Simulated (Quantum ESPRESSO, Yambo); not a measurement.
An input for Yambo 5.3.0 (WSe2):

```
optics
bss
bse
em1s
dipoles
rim_cut
rim_w
RandQpts= 3000000
RandGvec= 100 RL
CUTGeo= "slab z"
RandGvecW= 9 RL
Chimod= "HARTREE"
BSKmod= "SEX"
BSEmod= "resonant"
BSSmod= "d"
BSENGexx= 30 Ry
BSENGBlk= 4 Ry
% BSEQptR
 1 | 1 |
%
% BSEBands
 29 | 35 |
%
% BEnRange
 0 | 5 | eV
%
% BDmRange
 0.05 | 0.05 | eV
%
BEnSteps= 101
% BLongDir
 1 | 0 | 0 |
%
% BndsRnXs
 1 | 48 |
%
NGsBlkXs= 4 Ry
% LongDrXs
 1 | 1 | 0 |
%
% KfnQP_E
 0.932 | 1.0 | 1.0 |
%
WRbsWF
FFTGvecs= 47 Ry
```

```sh
OMP_NUM_THREADS=2 mpirun -n 4 yambo -F bse8.in -J bse8 -C bse8 > bse8.log
```

The stored states that it reads are on a 6×6×1 mesh. The cell holds 3 atoms: 1 W and 2 Se. Its edges and angles: a = 3.289 Å, b = 3.289 Å, c = 16.000 Å, α = 90.0°, β = 90.0°, γ = 120.0°. It derives from  (WSe2_ml). Vacuum lies along c.

Q: Estimate wall time and host memory on 4 MPI ranks of Arm Neoverse V1, shared host.

It took 34 s; on shared hardware allow 17 s to 68 s. Peak host memory was 2.0 GiB.

The matrix is small, so building the kernel's matrix elements and any screening outweighs its diagonalisation.

[Paths, hosts, dates, memory and timing lines, banners, echoed tables and standing remarks are left out of the program output.]

[Logs are printed without paths, hosts, clocks, repeated set-up lines and the standing remarks that a program may print on its own settings, such as how far it seeks lower states.]

[Runs of the session that timed out or met a known fault of the program may be left out.]

[Hosts, paths, dates, database ids (printed as entryN), source tags and the programs' standing remarks are cut or masked in the printed files.]

[This study's Quantum ESPRESSO runs used version 7.5.]
